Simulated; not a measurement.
Entries from a set of simulations; values are calculated unless marked as measured.

### Au(110) / 4.5 Å / 2 layers Ag(110) / 5.5 Å / Au(110): current against voltage

The cell holds 36 atoms: 34 Au and 2 Ag. Cell: a = 2.884 Å, b = 4.078 Å, c = 71.590 Å, α = 90.0°, β = 90.0°, γ = 90.0°. It derives from Au and Ag. Regions: left lead, 17 atoms (17 Au); right lead, 17 atoms (17 Au); film, 2 atoms (2 Ag). Vacuum lies along c.

```
method                                   : plane-wave DFT, PBE, PAW files; density and current solved under bias between two reservoirs (Landauer), atoms on ideal sites
program                                  : unnamed code
settings of one run                      : cutoff 420 eV, 7×5×1 k-mesh, Fermi-Dirac occupations, smearing width 0.1 eV, lead face Au(110), film Ag(110), film layers 2, gap left 4.5 Å, gap right 5.5 Å
cost                                     : 2 runs, 30 min in all on 4 threads of Intel Xeon Platinum 8375C at 2.90GHz (Ice Lake), shared host (the runs of this entry)
notes                                    : The program’s warnings: xc potential rough in thin density. On every other k-point the current with the probe differs by up to 6.8 % (at 0.5 V), a sign, though no proof, that the mesh serves. Spin-orbit coupling is left out, which matters for Au.
conductance at 0 V, with the probe       : 2.4e13 S/m²
current density at 0.5 V, with the probe : 7.85e12 A/m²
voltage drop at 0.5 V, with the probe    : 0.491 V
```

With the voltage probe the junction passes 7.8e12 A/m² at 0.5 V and has a conductance of 2.4e13 S/m² at 0 V. With 0.036 G0 per surface cell the junction is in the tunnelling regime.

[Logs are printed without paths, hosts, clocks, repeated set-up lines and the standing remarks that a program may print on its own settings, such as how far it seeks lower states.]

[Hosts, paths, dates, database ids (printed as entryN), source tags and the programs' standing remarks are cut or masked in the printed files.]
